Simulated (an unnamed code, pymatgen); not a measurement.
# An unknown phase: cell and symmetry from its lines

Radiation: neutrons of λ = 1.1545 Å. One phase. Its formula is MnAl2. Its calculated density is 4.06 g/cm³.

Calculated pattern (pymatgen): kinematic powder neutron diffraction, constant wavelength, bound coherent scattering lengths of natural elements, Lorentz factor 1/(sin² θ cos θ), nuclear scattering alone, isotropic B of 1.22 Å² (Mn) and 1.2 Å² (Al). Listed are the 25 strongest lines between 1° and 95°, the first 20.

```
2θ (°)   d (Å)      I
10.885  6.0859   58.6
21.871  3.0430   58.6
24.640  2.7054  100.0
27.007  2.4721    8.9
33.178  2.0219    6.9
36.880  1.8250   18.7
41.668  1.6230   31.1
41.762  1.6195   59.1
51.607  1.3261   27.7
51.845  1.3205    8.8
55.680  1.2361   30.9
56.621  1.2172    6.1
56.994  1.2099   32.0
67.494  1.0391   20.6
68.404  1.0269   15.7
75.118  0.9470   23.1
78.487  0.9125   13.8
79.283  0.9048   11.1
79.601  0.9018    7.3
80.204  0.8961    5.9
```

**Task.** Index the lines, give the cell and say what the absences tell of the space group.

The lines index on tetragonal axes, where 1/d² = (h² + k²)/a² + l²/c². Least squares over the listed lines gives 1/a² = 0.136630 and 1/c² = 0.026999 Å⁻².

```
2θ (°)  1/d² obs  hkl  1/d² calc
10.885   0.02700  001    0.02700
21.871   0.10800  002    0.10800
24.640   0.13663  100    0.13663
27.007   0.16363  101    0.16363
33.178   0.24462  102    0.24463
36.880   0.30026  111    0.30026
41.668   0.37962  103    0.37962
41.762   0.38126  112    0.38126
51.607   0.56862  104    0.56861
51.845   0.57351  201    0.57352
55.680   0.65451  202    0.65452
56.621   0.67497  005    0.67498
56.994   0.68315  210    0.68315
67.494   0.92615  213    0.92614
68.404   0.94824  115    0.94824
75.118   1.11514  214    1.11513
78.487   1.20103  222    1.20104
79.283   1.22149  205    1.22150
79.601   1.22967  300    1.22967
80.204   1.24522  116    1.24522
```

Cell: a = 2.7054 Å, c = 6.0859 Å; volume 44.5 Å³.

In the true structure no condition holds for general hkl: the lattice is primitive. The space group sets no further condition on zones or rows. Absences alone leave P4, P-4, P4/m, P422, P4mm, P-42m, P-4m2 and P4/mmm; intensities must choose among them.

Z = ρV/(1.6605 M) = 4.06 × 44.5/(1.6605 × 108.90) = 1.00, so Z = 1.

The structure behind the pattern is MnAl2 in P4/mmm (no. 123):

| site | atom | x | y | z |
| --- | --- | --- | --- | --- |
| 1a | Mn | 0 | 0 | 0 |
| 2h | Al | 1/2 | 1/2 | 0.7206 |

The structure is made up (other elements in a known structure type) and was relaxed with DFT (PBEsol) in that symmetry; it need not be stable.

Measured cost of the runs behind these results (MnAl2), all on 4 threads of Arm Neoverse V1, shared host:

| program | run | level | atoms | k-mesh | cutoff | wall time |
| --- | --- | --- | --- | --- | --- | --- |
| pymatgen | neutron powder pattern | – | – | – | – | 1.4 s |
| unnamed code | cell relaxation | PBEsol, spin-polarised | 3 | 9×9×5 | 420 eV | 8.5 s |

[Logs are printed without paths, hosts, clocks, repeated set-up lines and the standing remarks that a program may print on its own settings, such as how far it seeks lower states.]

[A formula made up here can match a known compound.]
